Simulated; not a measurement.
# Antimonene monolayer in a perpendicular field, part 2 of 4

Aim: how the antimonene monolayer screens a field along its normal, and what the field does to its bands. A positive field points along +c.

Plane-wave DFT, PBE-D3(BJ), built-in PAW (the session's first sound run).

So far. Step 2 (Relaxation): The lattice constant a goes from 4.120 to 4.067 Å.

### Step 3. Single point, field 0

A sawtooth potential applies the field, turning back in the middle of the vacuum. With the dipole correction the typed value is the field outside the slab. The induced dipole is small, so the SCF threshold is tight.

The cell differs from the one that the last finished run ended in (c 27.100 → 19.651 Å).

input.yaml

```yaml
crystal:
  lattice:
    - [4.0668802835, 0.0, 0.0]
    - [-2.0334401417, 3.5220216396, 0.0]
    - [0.0, 0.0, 19.6510514576]
  atoms:
    - { symbol: Sb, position: [0.6666666667, 0.3333333333, 0.4579907604] }
    - { symbol: Sb, position: [0.3333333333, 0.6666666667, 0.5420092396] }
kpoints:
  mp_grid: { grid: [12, 12, 1] }
  band_path:
    path: [[0, 0, 0], [0.5, 0, 0], [0.33333333, 0.33333333, 0], [0, 0, 0]]
    npoints: 16
hamiltonian:
  xc: pbe
  dispersion: d3bj
scf:
  occupations: { method: fermi_dirac, width: 0.02585 }
  convergence: { dr2_threshold: 1.0e-10 }
efield:
  axis: 3
  dipole_correction: true
  ramp_position: 0.97
  ramp_width: 0.06
  amplitude: 0
output:
  dos: { projected: true, e_range: [-6, 5] }
  bader: true
  write_potential: true
  write_density: true
  volumetric_format: npy
  elf: true
```

Command:

```console
> dft run input.yaml --threads 2 --pin off --max-ram 3072MiB --backend cpu --events-out ev --progress --plain --runs-dir out
```

Numbers of over 12 decimals in the logs are rounded to 6 here.

The log of the run:

```text
[...]
Crystal: 2 atoms, lattice volume = 281.475 Å³
Basis set: ecut = 420 eV, 5501 PW (Γ)
Bands: 19, of which v1, the nominal top of the filled ones, is band 15 counted from 1 (14 counted from 0)
Symmetry: 6 space group operations
k-points: 19 of 144 (time reversal used)
[...]
SCF iter   1: F=—  HF=-12969.289959 eV  |F-HF|=—  |Δ(HF+E_count)|=         —  Δρ=8.07e-4  dr2=3.16e-3  ethr=1.77e-3  p=0.000 e·Å  D=5.67e-14 V/Å  ΔV_dip=-0.00 eV  dr2_dipole=4.67e-9  V_vac-E_F(+/−)=4.25/4.25 eV  ⟨swp⟩=8.4  Hψ=2253  notcnv=0
efield: sawtooth ramp at fractional position 0.9700 (set: `efield.ramp_position`, or a place that a band, a saddle search or an elastic batch's reference lends), width 0.0600; the density the first Hamiltonian is built on has a dipole p = 0.000 e·Å; the dipole correction subtracts the counter field D = 5.67e-14 V/Å, which shifts the + side's vacuum level by -0.00 eV against the − side's; the planar-averaged density in the ramp window peaks in size at 3.6e-6 e/Å³
[...]
SCF iter   2: F=—  HF=-12969.290084 eV  |F-HF|=—  |Δ(HF+E_count)|=   1.26e-4  Δρ=5.06e-4  dr2=1.21e-3  ethr=1.05e-5  p=-0.000 e·Å  D=-2.28e-5 V/Å  ΔV_dip=0.00 eV  dr2_dipole=2.79e-8  V_vac-E_F(+/−)=4.18/4.18 eV  ⟨swp⟩=2.5  Hψ=888  notcnv=0
[...]
SCF iter  10: F=-12969.290810 eV  HF=-12969.290810 eV  |F-HF|=3.64e-12  |Δ(HF+E_count)|=  2.91e-10  Δρ=7.68e-8  dr2=1.71e-11  ethr=1.00e-12  p=-0.000 e·Å  D=-5.23e-8 V/Å  ΔV_dip=0.00 eV  dr2_dipole=1.95e-15  V_vac-E_F(+/−)=4.12/4.12 eV  ⟨swp⟩=2.6  Hψ=1356  notcnv=0
SCF 1 converged in 10 iterations: F = -12969.290810 eV  dr2 = 1.71e-11
[...]
NSCF: frozen V_eff on 49 k-points
efield: sawtooth ramp at fractional position 0.9700 (kept from the solve that this one continues, or follows in the run), width 0.0600; the density the first Hamiltonian is built on has a dipole p = -0.000 e·Å; the dipole correction subtracts the counter field D = -5.23e-8 V/Å, which shifts the + side's vacuum level by +0.00 eV against the − side's; the planar-averaged density in the ramp window peaks in size at 7.9e-9 e/Å³
WARN: The output density's exchange-correlation potential varies sharply where the density is thin. Do not read a vacuum level from v_tot or v_xc, or from such a field of the output density. On a cell that repeats whose density bears no net charge and no dipole along the vacuum's axis use v_es (v_loc + v_h of the components); under efield.dipole_correction with no amplitude use v_es + v_field, which holds any externa [...]
SCF converged after 10 iterations
Free energy (F): -12969.290810 eV
[...]
Internal energy: -12969.290810 eV  (E = F + TS)
E sigma→0 (E₀):  -12969.290810 eV
Fermi energy:    -1.075271 eV
Dipole field:    D = -0.000000 V/Å  (p = -0.000000 e·Å, saw-weighted, corrected)
Work function:   Φ+ = 4.1192 eV   Φ− = 4.1192 eV
Levels:          The Fermi level and band energies are counted from a zero that moves with the ramp; work functions are not
[...]
--- Band table (eV; the first three rows and the last of 19) ---
  k-point 0: bands = [... 11 lower, -8.1373, -2.4658, -1.6482, -1.6482, 0.0171, 1.1359, 1.1359, 2.5225]
  k-point 1: bands = [... 11 lower, -8.1271, -2.4299, -2.3959, -1.8270, 0.4827, 1.0575, 1.3033, 2.6332]
  k-point 2: bands = [... 11 lower, -8.1300, -3.5189, -2.3519, -2.2216, 0.0933, 1.6197, 1.6686, 2.8822]
  k-point 18: bands = [... 11 lower, -10.2348, -5.3327, -3.6054, -3.6054, -0.3302, 1.8420, 1.8420, 4.8795]
--- Bader charges: 2 sites ---
  site symbol  charge [e]  shift [e]
     0     Sb      0.0000     0.0000
     1     Sb      0.0000     0.0000
  estimated error of the sums over rays = 1.6e-4 e
```

Run time: 28 s. Hardware: 2 threads of Arm Neoverse N1, shared host; peak memory 0.47 GiB; 55 s of CPU time.

In the SCF lines HF is the Harris–Foulkes energy and dr2 the Hartree energy of the density residual, in eV; the loop may stop once dr2 is under the threshold and the program's other checks hold. Hψ counts applications of the Hamiltonian.

Numbers from this step:

```yaml
gap_on_the_k_mesh: 1.175 eV
dipole_along_the_normal: -3.52e-9 e·Å
gap_along_the_path: 1.160 eV
smallest_direct_gap_along_the_path: 1.665 eV
ionisation_energy_upper_face: 4.692 eV
electron_affinity_upper_face: 3.532 eV
gap_the_smaller_of_path_and_mesh: 1.160 eV
```

Running mean over a fixed 2.8 Å (it still follows the layers) of the planar mean; the ramp of the sawtooth is left out. Electron's electrostatic potential energy less the Fermi level against z:

```
z (Å)  electron's electrostatic potential energy less the Fermi level (eV)
  3.0                                                                 4.12
  3.5                                                                 4.12
  4.0                                                                 4.12
  4.5                                                                 4.12
  5.0                                                                 4.11
  5.5                                                                 4.09
  6.0                                                                 4.03
  6.5                                                                 3.78
  7.0                                                                 2.95
  7.5                                                                 1.38
  8.0                                                               -0.420
  8.5                                                                -2.12
  9.0                                                                -3.76
  9.5                                                                -5.10
 10.0                                                                -5.32
 10.5                                                                -4.23
 11.0                                                                -2.62
 11.5                                                               -0.948
 12.0                                                                0.838
 12.5                                                                 2.53
 13.0                                                                 3.62
 13.5                                                                 3.98
 14.0                                                                 4.08
 14.5                                                                 4.11
 15.0                                                                 4.12
 15.5                                                                 4.12
 16.0                                                                 4.12
 16.5                                                                 4.12
```

The density of states has structure finer than the step of the table below, so its rows give means over 0.25 eV, whole bins alone (the curve runs from -6 to 2.57 eV). Peaks (eV: height): -3.770: 11.7, -2.880: 3.06, -2.140: 4.04, -1.370: 3.34, -1.310: 6.75, 1.330: 6.07, 2.050: 3.61.

Density of states against energy, zero at the Fermi level of the run, which the smearing sets inside the gap; means over each step:

```
energy (eV)  density of states (states/eV a cell)
      -4.50                                     0
      -4.25                                 0.191
      -4.00                                 0.763
      -3.75                                  3.54
      -3.50                                  1.29
      -3.25                                 0.770
      -3.00                                  1.81
      -2.75                                  1.63
      -2.50                                  1.38
      -2.25                                  2.36
      -2.00                                  2.49
      -1.75                                  1.88
      -1.50                                  2.04
      -1.25                                  3.20
      -1.00                                 0.425
      -0.75                                 0.292
      -0.50                                0.0162
      -0.25                                     0
       0.00                                     0
       0.25                                     0
       0.50                                0.0128
       0.75                                 0.977
       1.00                                  2.09
       1.25                                  3.21
       1.50                                  1.40
       1.75                                 0.719
       2.00                                  2.09
       2.25                                  2.83
```

Projected DOS per atom over height of the atomic layer and energy from the Fermi level. Layers: Sb Sb from below.

Ten even steps from '0' (0.00 states/eV) to '9' (1.39 states/eV), each cell a mean:
```
88
66
33
99
44
00
00
00
00
66
77
88
77
55
55
44
88
00
00
00
00
00
```
Columns: height of the atomic layer (Å) from 9 to 10.7; rows upwards: energy from the Fermi level (eV) from -5.96 to 2.5.

Electronic bands along the path, in eV, zero at the Fermi level of the run, which the smearing sets inside the gap:

```
  point  band 12  band 13  band 14  band 15  band 16  band 17  band 18  band 19
      Γ    -7.06    -1.39    -0.57    -0.57     1.09     2.21     2.21     3.60
halfway    -7.18    -3.33    -1.56    -1.28     0.70     2.86     2.90     4.20
      M    -8.47    -3.71    -2.22    -2.19     1.01     1.71     2.92     4.37
halfway    -8.59    -3.85    -2.81    -2.21     1.31     2.34     2.58     4.84
      K    -9.16    -4.26    -2.53    -2.53     0.75     2.92     2.92     5.95
halfway    -7.30    -3.36    -2.51    -1.26     1.52     2.11     3.19     4.54
      Γ    -7.06    -1.39    -0.57    -0.57     1.09     2.21     2.21     3.60
```

The electronic bands as a text plot (rows in eV, shown from -8.6 to 3.6 only):

```
    3.3 |+                                  +++++++++++++       +
    2.8 |      ++++++++++++++++++++ ++++++++             ++++
    2.3 |++++++      ++++         +++       +++     +++++    ++++
    1.8 |                +++++++++             +++++     ++++++
    1.3 |+++++++               ++ +++        ++++   +++++    ++++
    0.8 |       +++++++++++++++      ++++++++
    0.3 |
   -0.2 |
   -0.7 |******                                             *****
   -1.2 |*************                           ****************
   -1.7 |    **    *******                   ****      **   *
   -2.2 |      *        ***************** ***         *   **
   -2.7 |       *                ************      *** ***
   -3.2 |        ***                         **********
   -3.8 |           *****************        ***
   -4.3 |                            ********
   -4.8 |
   -5.3 |
   -5.8 |
   -6.3 |
   -6.8 |   ****                                          ***
   -7.3 |***    ******                             *******   ****
   -7.8 |             ****                      ***
   -8.3 |                 *********          ***
         Γ                   M           K                      Γ
```

Valence density in the ca plane at fractional y = 0.333, with atoms of Sb within 0.2 Å of it. It is the smooth field of the valence electrons, not physical close to the nuclei.

Ten steps, logarithmic in the rise over the least value, from '0' (0 e/Å³) to '9' (18 e/Å³), each cell a mean:
```
00000000000000000000001122221110000000000000
00000000000000000000012355421100000000000000
00000000000000000000012588631100000000000000
00000000000000000000013699742100000000000000
00000000000000000000012578631100000000000000
00000000000000000000012344321100000000000000
00000000000000000000001122211110000000000000
00000000000000000000000011111111000000000000
00000000000000000000000000111111000000000000
00000000000000000000000000111111000000000000
00000000000000000000000011111111000000000000
```
Columns run along c (16.0 Å, from fractional 0.00 to 0.81 of the cell), rows up along a (4.1 Å). Atoms in or near the plane, at fractional coordinates: Sb at (0.46, 0.67).

ELF in the ca plane at fractional y = 0.333, with atoms of Sb within 0.2 Å of it. It is the smooth field of the valence electrons, not physical close to the nuclei.

Ten even steps from '0' (0.00) to '9' (0.85), each cell a mean:
```
00000000000000000124788654566544321000000000
00000000000000001257997532345432100000000000
00000000000000001368996300134320000000000000
00000000000000001479995200033310000000000000
00000000000000001368996310134321000000000000
00000000000000000247897533345432110000000000
00000000000000000024677655566555432100000000
00000000000000000000134444565556764210000000
00000000000000000000000112454457876310000000
00000000000000000000001123455457775310000000
00000000000000000001234555566556654210000000
```
Columns run along c (16.0 Å, from fractional 0.00 to 0.81 of the cell), rows up along a (4.1 Å). Atoms in or near the plane, at fractional coordinates: Sb at (0.46, 0.67).

Electrostatic potential energy in the ca plane at fractional y = 0.333, with atoms of Sb within 0.2 Å of it. With pseudopotentials it is smooth inside the atoms' cores, unlike the true potential.

Ten even steps from '0' (-26 eV) to '9' (3 eV), each cell a mean:
```
99999999999999999999998654578889999999999999
99999999999999999999986200147899999999999999
99999999999999999999984000016899999999999999
99999999999999999999983000006899999999999999
99999999999999999999984000026899999999999999
99999999999999999999997310158899999999999999
99999999999999999999998755678889999999999999
99999999999999999999999988887778999999999999
99999999999999999999999999887667899999999999
99999999999999999999999999887667899999999999
99999999999999999999999888888778999999999999
```
Columns run along c (16.0 Å, from fractional 0.00 to 0.81 of the cell; values clipped at the 3rd and 97th percentile), rows up along a (4.1 Å). Atoms in or near the plane, at fractional coordinates: Sb at (0.46, 0.67).

The gap is 1.16 eV, with the valence edge 4.69 eV and the conduction edge 3.53 eV under the upper vacuum level. Spin-orbit coupling, left out in this run, matters for the bands of elements this heavy.

### Step 4. Atoms held, field 0.03 V/Å

Edit input.yaml of step 3 so:

```diff
@@ -24,6 +24,4 @@
   ramp_width: 0.06
-  amplitude: 0
+  amplitude: 0.03
 output:
-  dos: { projected: true, e_range: [-6, 5] }
-  bader: true
   write_potential: true
@@ -31,2 +29 @@
   volumetric_format: npy
-  elf: true
```

The log of the run:

```text
[...]
Crystal: 2 atoms, lattice volume = 281.475 Å³
Basis set: ecut = 420 eV, 5501 PW (Γ)
Bands: 19, of which v1, the nominal top of the filled ones, is band 15 counted from 1 (14 counted from 0)
Symmetry: 6 space group operations
k-points: 19 of 144 (time reversal used)
[...]
--- Band table (eV; the first three rows and the last of 19) ---
  k-point 0: bands = [... 11 lower, -8.1374, -2.4659, -1.6483, -1.6483, 0.0170, 1.1358, 1.1358, 2.4998]
  k-point 1: bands = [... 11 lower, -8.1272, -2.4301, -2.3959, -1.8270, 0.4826, 1.0573, 1.3032, 2.6083]
  k-point 2: bands = [... 11 lower, -8.1300, -3.5189, -2.3520, -2.2217, 0.0932, 1.6196, 1.6682, 2.8613]
  k-point 18: bands = [... 11 lower, -10.2346, -5.3327, -3.6069, -3.6041, -0.3302, 1.8418, 1.8421, 4.8788]
[key lines of the parts left out:]
SCF converged after 10 iterations
Free energy (F): -12969.290972 eV
Fermi energy:    -1.075355 eV
Dipole field:    D = 0.006952 V/Å  (p = 0.010814 e·Å, saw-weighted, corrected)
```

Elapsed: 18 s, on 2 threads; peak memory 0.45 GiB; 35 s of CPU time.

The dipole is 0.0108 e·Å, and the gap 1.160 eV.

### Step 5. Atoms held, field -0.03 V/Å

Edit input.yaml of step 4 so:

```diff
@@ -24,3 +24,3 @@
   ramp_width: 0.06
-  amplitude: 0.03
+  amplitude: -0.03
 output:
```

The log of the run:

```text
[...]
Crystal: 2 atoms, lattice volume = 281.475 Å³
Basis set: ecut = 420 eV, 5501 PW (Γ)
Bands: 19, of which v1, the nominal top of the filled ones, is band 15 counted from 1 (14 counted from 0)
Symmetry: 6 space group operations
k-points: 19 of 144 (time reversal used)
[...]
--- Band table (eV; the first three rows and the last of 19) ---
  k-point 0: bands = [... 11 lower, -8.1374, -2.4659, -1.6483, -1.6483, 0.0170, 1.1358, 1.1358, 2.4998]
  k-point 1: bands = [... 11 lower, -8.1272, -2.4301, -2.3959, -1.8270, 0.4826, 1.0573, 1.3032, 2.6083]
  k-point 2: bands = [... 11 lower, -8.1300, -3.5189, -2.3520, -2.2217, 0.0932, 1.6196, 1.6682, 2.8613]
  k-point 18: bands = [... 11 lower, -10.2346, -5.3327, -3.6069, -3.6041, -0.3302, 1.8418, 1.8421, 4.8788]
[key lines of the parts left out:]
SCF converged after 10 iterations
Free energy (F): -12969.290972 eV
Fermi energy:    -1.075355 eV
Dipole field:    D = -0.006952 V/Å  (p = -0.010814 e·Å, saw-weighted, corrected)
```

Wall time 18 s (2 threads); peak memory 0.46 GiB; 34 s of CPU time.

The dipole is -0.0108 e·Å, and the gap 1.160 eV.

### Step 6. Atoms held, field 0.15 V/Å

Edit input.yaml of step 5 so:

```diff
@@ -24,3 +24,3 @@
   ramp_width: 0.06
-  amplitude: -0.03
+  amplitude: 0.15
 output:
```

The log of the run:

```text
[...]
Crystal: 2 atoms, lattice volume = 281.475 Å³
Basis set: ecut = 420 eV, 5501 PW (Γ)
Bands: 19, of which v1, the nominal top of the filled ones, is band 15 counted from 1 (14 counted from 0)
Symmetry: 6 space group operations
k-points: 19 of 144 (time reversal used)
[...]
--- Band table (eV; the first three rows and the last of 19) ---
  k-point 0: bands = [... 11 lower, -8.1392, -2.4682, -1.6501, -1.6501, 0.0142, 1.1340, 1.1340, 2.2181]
  k-point 1: bands = [... 11 lower, -8.1290, -2.4348, -2.3953, -1.8289, 0.4795, 1.0542, 1.3014, 2.3212]
  k-point 2: bands = [... 11 lower, -8.1318, -3.5209, -2.3540, -2.2235, 0.0909, 1.6178, 1.6580, 2.5960]
  k-point 18: bands = [... 11 lower, -10.2355, -5.3346, -3.6143, -3.6003, -0.3321, 1.8389, 1.8402, 4.8619]
[key lines of the parts left out:]
SCF converged after 10 iterations
Free energy (F): -12969.294865 eV
Fermi energy:    -1.077383 eV
Dipole field:    D = 0.034764 V/Å  (p = 0.054076 e·Å, saw-weighted, corrected)
```

The job ended after 18 s (2 threads; peak memory 0.45 GiB; 35 s of CPU time).

The dipole is 0.0541 e·Å, and the gap 1.160 eV.

### Step 7. Single point, field 0.25 V/Å

Edit input.yaml of step 6 so:

```diff
@@ -24,3 +24,3 @@
   ramp_width: 0.06
-  amplitude: 0.15
+  amplitude: 0.25
 output:
```

The log of the run:

```text
[...]
Crystal: 2 atoms, lattice volume = 281.475 Å³
Basis set: ecut = 420 eV, 5501 PW (Γ)
Bands: 19, of which v1, the nominal top of the filled ones, is band 15 counted from 1 (14 counted from 0)
Symmetry: 6 space group operations
k-points: 19 of 144 (time reversal used)
[...]
--- Band table (eV; the first three rows and the last of 19) ---
  k-point 0: bands = [... 11 lower, -8.1426, -2.4725, -1.6536, -1.6536, 0.0091, 1.1306, 1.1306, 1.9046]
  k-point 1: bands = [... 11 lower, -8.1323, -2.4428, -2.3950, -1.8324, 0.4736, 1.0478, 1.2980, 2.0078]
  k-point 2: bands = [... 11 lower, -8.1352, -3.5245, -2.3577, -2.2270, 0.0866, 1.6144, 1.6342, 2.3010]
  k-point 18: bands = [... 11 lower, -10.2382, -5.3380, -3.6222, -3.5990, -0.3356, 1.8341, 1.8363, 4.8286]
[key lines of the parts left out:]
SCF converged after 10 iterations
Free energy (F): -12969.302078 eV
Fermi energy:    -1.081154 eV
Dipole field:    D = 0.057978 V/Å  (p = 0.090186 e·Å, saw-weighted, corrected)
```

Wall time 19 s (2 threads); peak memory 0.46 GiB; 36 s of CPU time.

The dipole is 0.0902 e·Å, and the gap 1.159 eV.

(Continued in part 3 of 4.)

[Logs are printed without paths, hosts, clocks, repeated set-up lines and the standing remarks that a program may print on its own settings, such as how far it seeks lower states.]

[Hosts, paths, dates, database ids (printed as entryN), source tags and the programs' standing remarks are cut or masked in the printed files.]

[Maps of the electrostatic potential energy from the program leave out the sawtooth potential of an applied field or a dipole correction, so their vacuum need not be flat; planar profiles and work functions include it.]

[The density of states shown here was stored with 400 of the rows of the run's finer table, so its peaks can read low, often by over a quarter, or be missed, and its means over a window can be off by a tenth or more.]
